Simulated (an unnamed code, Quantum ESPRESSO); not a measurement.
# honeycomb AlAs, 1 layer in an electric field, part 2 of 6

Wanted: polarisability and gap of honeycomb AlAs, 1 layer against a perpendicular field.

Quantum ESPRESSO 7.5; plane-wave DFT, LDA, GBRV ultrasoft pseudopotentials; geometry and cross-check by the unnamed code with PAW datasets.

So far: The structure; Relaxation with the unnamed code.

### 3. Ground state: no field

The zero-field run is the reference. tefield and dipfield are on already, so that all runs share k-points and boundary.

Level of this step: plane-wave DFT, LDA, GBRV ultrasoft pseudopotentials (Quantum ESPRESSO 7.5).

f0.in reads:

```
&control
  prefix = 'f0'
  outdir = './out'
  pseudo_dir = './pseudo'
  calculation = 'scf'
  tprnfor = .true.
  tefield = .true.
  dipfield = .true.
/
&system
  ibrav = 0
  nat = 2
  ntyp = 2
  ecutwfc = 40
  ecutrho = 200
  occupations = 'smearing'
  smearing = 'fd'
  degauss = 0.004
  edir = 3
  emaxpos = 0.97
  eopreg = 0.04
  eamp = 0.0
/
&electrons
  conv_thr = 1e-09
  mixing_beta = 0.4
  electron_maxstep = 120
  mixing_mode = 'plain'
/
ATOMIC_SPECIES
  As  74.9216  as_lda_v1.uspp.F.UPF
  Al  26.9815  al_lda_v1.uspp.F.UPF
CELL_PARAMETERS angstrom
  4.05696302590890 0.00000000000000 0.00000000000000
  -2.02848151295445 3.51343304265129 -0.00000000000000
  0.00000000000000 -0.00000000000000 17.50000000000000
ATOMIC_POSITIONS crystal
  As  0.666666666667 0.333333333333 0.487271288461
  Al  0.333333333333 0.666666666667 0.512728711539
K_POINTS automatic
  12 12 1 0 0 0
```

On the command line:

```sh
> OMP_NUM_THREADS=1 mpirun -n 4 pw.x -nk 4 -in f0.in > f0.out
```

The log of the run:

```text
Program PWSCF v.7.5 starts
[citation notice left out]

     Parallel version (MPI & OpenMP), running on       4 processor cores
     Number of MPI processes:                 4
     Threads/MPI process:                     1

     MPI processes distributed on     1 nodes
[...]
Current dimensions of program PWSCF are:
     Max number of different atomic species (ntypx) = 10
     Max number of k-points (npk) =  40000
     Max angular momentum in pseudopotentials (lmaxx) =  4
     Presently no symmetry can be used with electric field

     K-points division:     npool     =       4
     Subspace diagonalization in iterative solution of the eigenvalue problem:
     a serial algorithm will be used

     G-vector sticks info
     --------------------
     sticks:   dense  smooth     PW     G-vecs:    dense   smooth      PW
     Sum         817     649    199                80393    57649   10353

     Using Slab Decomposition

     bravais-lattice index     =            0
     lattice parameter (alat)  =       7.6665  a.u.
     unit-cell volume          =    1683.3227 (a.u.)^3
     number of atoms/cell      =            2
     number of atomic types    =            2
     number of electrons       =         8.00
     number of Kohn-Sham states=            8
     kinetic-energy cutoff     =      40.0000  Ry
     charge density cutoff     =     200.0000  Ry
     scf convergence threshold =      1.0E-09
     mixing beta               =       0.4000
     number of iterations used =            8  plain     mixing
     Exchange-correlation= SLA  PZ   NOGX NOGC
                           (   1   1   0   0   0   0   0)

     celldm(1)=   7.666549  celldm(2)=   0.000000  celldm(3)=   0.000000
     celldm(4)=   0.000000  celldm(5)=   0.000000  celldm(6)=   0.000000

     crystal axes: (cart. coord. in units of alat)
               a(1) = (   1.000000   0.000000   0.000000 )
               a(2) = (  -0.500000   0.866025  -0.000000 )
               a(3) = (   0.000000  -0.000000   4.313571 )

     reciprocal axes: (cart. coord. in units 2 pi/alat)
               b(1) = (  1.000000  0.577350  0.000000 )
               b(2) = ( -0.000000  1.154701  0.000000 )
               b(3) = ( -0.000000  0.000000  0.231826 )

     PseudoPot. # 1 for As read from file:
     ./pseudo/as_lda_v1.uspp.F.UPF
     Pseudo is Ultrasoft + core correction, Zval =  5.0
     Generated by new atomic code, or converted to UPF format
     Using radial grid of  875 points,  6 beta functions with:
                l(1) =   0
                l(2) =   0
                l(3) =   1
                l(4) =   1
                l(5) =   2
                l(6) =   2
     Q(r) pseudized with  8 coefficients,  rinner =    1.300   1.300   1.300
                                                       1.300   1.300

     PseudoPot. # 2 for Al read from file:
     ./pseudo/al_lda_v1.uspp.F.UPF
     Pseudo is Ultrasoft + core correction, Zval =  3.0
     Generated by new atomic code, or converted to UPF format
     Using radial grid of  893 points,  3 beta functions with:
                l(1) =   0
                l(2) =   1
                l(3) =   2
     Q(r) pseudized with  8 coefficients,  rinner =    0.900   0.900   0.900
                                                       0.900   0.900

     atomic species   valence    mass     pseudopotential
     As                5.00    74.92160     As( 1.00)
     Al                3.00    26.98150     Al( 1.00)

     No symmetry found

   Cartesian axes

     site n.     atom                  positions (alat units)
         1        As     tau(   1) = (   0.5000000   0.2886751   2.1018795  )
         2        Al     tau(   2) = (  -0.0000000   0.5773503   2.2116919  )

     number of k points=    74  Fermi-Dirac smearing, width (Ry)=  0.0040
                       cart. coord. in units 2pi/alat
        k(    1) = (   0.0000000   0.0000000   0.0000000), wk =   0.0138889
        k(    2) = (   0.0000000   0.0962250   0.0000000), wk =   0.0277778
        k(    3) = (   0.0000000   0.1924501   0.0000000), wk =   0.0277778
        k(    4) = (   0.0000000   0.2886751   0.0000000), wk =   0.0277778
        k(    5) = (   0.0000000   0.3849002   0.0000000), wk =   0.0277778
        k(    6) = (   0.0000000   0.4811252   0.0000000), wk =   0.0277778
        k(    7) = (   0.0000000  -0.5773503   0.0000000), wk =   0.0138889
        k(    8) = (   0.0833333   0.0481125   0.0000000), wk =   0.0277778
        k(    9) = (   0.0833333   0.1443376   0.0000000), wk =   0.0277778
        k(   10) = (   0.0833333   0.2405626   0.0000000), wk =   0.0277778
[...]
k(   74) = (  -0.5000000  -0.8660254   0.0000000), wk =   0.0138889

     Dense  grid:    80393 G-vectors     FFT dimensions: (  36,  36, 150)

     Smooth grid:    57649 G-vectors     FFT dimensions: (  32,  32, 135)

     Initial potential from superposition of free atoms

     starting charge       7.9976, renormalised to       8.0000

     negative rho (up, down):  1.751E-04 0.000E+00

     Adding external electric field

     Computed dipole along edir(3) :
        Dipole                0.0011 Ry au,          0.0028 Debye
        Dipole field          0.0000 Ry au,

        Potential amp.       -0.0005 Ry
        Total length         31.7474 bohr

     Starting wfcs are    8 randomized atomic wfcs

     Self-consistent Calculation

     iteration #  1     ecut=    40.00 Ry     beta= 0.40
     Davidson diagonalization with overlap
     ethr =  1.00E-02,  avg # of iterations =  4.5

     negative rho (up, down):  2.035E-04 0.000E+00

     Adding external electric field

     Computed dipole along edir(3) :
        Dipole                0.2887 Ry au,          0.7338 Debye
        Dipole field          0.0022 Ry au,

        Potential amp.       -0.1368 Ry
        Total length         31.7474 bohr

     total energy              =     -46.40482681 Ry
     estimated scf accuracy    <       0.13282007 Ry

     iteration #  2     ecut=    40.00 Ry     beta= 0.40
[...]
negative rho (up, down):  2.301E-04 0.000E+00

[...]
Dipole                0.0532 Ry au,          0.1353 Debye
[...]
total energy              =     -46.42054608 Ry
     estimated scf accuracy    <       0.03480688 Ry

     iteration #  3     ecut=    40.00 Ry     beta= 0.40
[...]
negative rho (up, down):  2.503E-04 0.000E+00

[...]
Dipole                0.1165 Ry au,          0.2961 Debye
[...]
total energy              =     -46.42557018 Ry
     estimated scf accuracy    <       0.00793303 Ry

     iteration #  4     ecut=    40.00 Ry     beta= 0.40
[...]
negative rho (up, down):  2.688E-04 0.000E+00

[...]
Dipole                0.1234 Ry au,          0.3136 Debye
[...]
total energy              =     -46.42609803 Ry
     estimated scf accuracy    <       0.00069297 Ry

     iteration #  5     ecut=    40.00 Ry     beta= 0.40
[...]
c_bands:  1 eigenvalues not converged
[...]
negative rho (up, down):  2.763E-04 0.000E+00

[...]
Dipole                0.1170 Ry au,          0.2974 Debye
[...]
total energy              =     -46.42613990 Ry
     estimated scf accuracy    <       0.00003776 Ry

     iteration #  6     ecut=    40.00 Ry     beta= 0.40
[...]
negative rho (up, down):  2.807E-04 0.000E+00

[...]
Dipole                0.1189 Ry au,          0.3023 Debye
[...]
total energy              =     -46.42615132 Ry
     estimated scf accuracy    <       0.00000446 Ry

     iteration #  7     ecut=    40.00 Ry     beta= 0.40
[...]
negative rho (up, down):  2.830E-04 0.000E+00

[...]
Dipole                0.1188 Ry au,          0.3021 Debye
[...]
total energy              =     -46.42615367 Ry
     estimated scf accuracy    <       0.00000021 Ry

     iteration #  8     ecut=    40.00 Ry     beta= 0.40
[...]
negative rho (up, down):  2.849E-04 0.000E+00

[...]
Dipole                0.1190 Ry au,          0.3025 Debye
[...]
total energy              =     -46.42615396 Ry
     estimated scf accuracy    <       0.00000005 Ry

     iteration #  9     ecut=    40.00 Ry     beta= 0.40
[...]
negative rho (up, down):  2.855E-04 0.000E+00

[...]
Dipole                0.1189 Ry au,          0.3023 Debye
[...]
total energy              =     -46.42615396 Ry
     estimated scf accuracy    <       0.00000002 Ry

     iteration # 10     ecut=    40.00 Ry     beta= 0.40
[...]
negative rho (up, down):  2.867E-04 0.000E+00

[...]
Dipole                0.1190 Ry au,          0.3024 Debye
[...]
End of self-consistent calculation

          k = 0.0000 0.0000 0.0000 (  7237 PWs)   bands (ev):

   -14.5280  -5.6605  -4.1735  -4.1735  -2.0601   0.1172   1.0770   1.0770

          k = 0.0000 0.0962 0.0000 (  7207 PWs)   bands (ev):

   -14.4733  -5.6424  -4.7250  -4.2743  -1.5710   0.2171   0.9744   1.3216

          k = 0.0000 0.1925 0.0000 (  7189 PWs)   bands (ev):

   -14.3147  -6.0485  -5.1855  -4.5198  -1.0224   0.2278   1.2699   1.9909

          k = 0.0000 0.2887 0.0000 (  7187 PWs)   bands (ev):

   -14.0723  -7.0220  -4.9480  -4.8047  -1.0030   0.0235   1.5941   2.2007

          k = 0.0000 0.3849 0.0000 (  7170 PWs)   bands (ev):

   -13.7888  -7.9026  -5.0497  -4.5590  -1.2506  -0.4432   1.7104   2.8572

          k = 0.0000 0.4811 0.0000 (  7216 PWs)   bands (ev):

   -13.5423  -8.5218  -5.2105  -4.1590  -1.5102  -0.9736   2.2156   3.4800

[...]
the Fermi energy is    -2.7910 ev

!    total energy              =     -46.42615397 Ry
     estimated scf accuracy    <          3.4E-10 Ry
     smearing contrib. (-TS)   =      -0.00000000 Ry
     internal energy E=F+TS    =     -46.42615396 Ry

     The total energy is F=E-TS. E is the sum of the following terms:
     one-electron contribution =     -61.71556696 Ry
     hartree contribution      =      32.13810449 Ry
     xc contribution           =     -35.21409179 Ry
     ewald contribution        =      18.36529461 Ry
     electric field correction =       0.00010569 Ry

     convergence has been achieved in  10 iterations

     negative rho (up, down):  2.867E-04 0.000E+00

     Forces acting on atoms (cartesian axes, Ry/au):

     atom    1 type  1   force =    -0.00000006   -0.00000001    0.00443024
     atom    2 type  2   force =     0.00000006    0.00000001   -0.00443024

     Total force =     0.006265     Total SCF correction =     0.000020

[...]
=------------------------------------------------------------------------------=
   JOB DONE.
=------------------------------------------------------------------------------=
[key lines of the parts left out:]
Dipole field          0.0009 Ry au,
```

This step gave:

| Quantity | Value |
| --- | --- |
| free energy | -631.6600 eV |
| Fermi energy | -2.791 eV |
| dipole along the normal | 0.06296 e·Å |
| valence top, on the run's zero | -3.591 eV |
| conduction bottom, on the run's zero | -2.060 eV |
| gap by band count | 1.531 eV |

The run needed 10 iterations to bring the estimated error under 1e-09 Ry; the largest force on any atom, held or free, is 0.11 eV/Å.

### 4. Potential by pp.x

The vacuum level is read from the electrostatic potential (plot_num = 11), averaged over planes.

f0.pot.in reads:

```
&inputpp
  prefix = 'f0'
  outdir = './out'
  filplot = 'f0.pot.dat'
  plot_num = 11
/
```

On the command line:

```sh
> OMP_NUM_THREADS=1 mpirun -n 4 pp.x -in f0.pot.in > f0.pot.out
```

This step gave:

```
slope of the potential above                                          : 6.19e-5 eV/Å
upper vacuum line continued to the top atoms, over the valence top    : 5.001 eV
slope of the potential below                                          : -5.86e-5 eV/Å
lower vacuum line continued to the bottom atoms, over the valence top : 5.801 eV
vacuum level at the upper face over the valence top of the mesh       : 5.002 eV
vacuum level at the lower face over the valence top of the mesh       : 5.801 eV
```

The vacuum is flat to 0.1 meV/Å, so its level is well defined. Inside the slab the curve depends on the local part of the pseudopotentials; only the vacuum level has a meaning of its own.

(Continued in part 3 of 6.)

[Logs are printed without paths, hosts, clocks, repeated set-up lines and the standing remarks that a program may print on its own settings, such as how far it seeks lower states.]

[Hosts, paths, dates, database ids (printed as entryN), source tags and the programs' standing remarks are cut or masked in the printed files.]

[Maps of the electrostatic potential energy from the unnamed code leave out the sawtooth potential of an applied field or a dipole correction, so their vacuum need not be flat; planar profiles and work functions include it.]
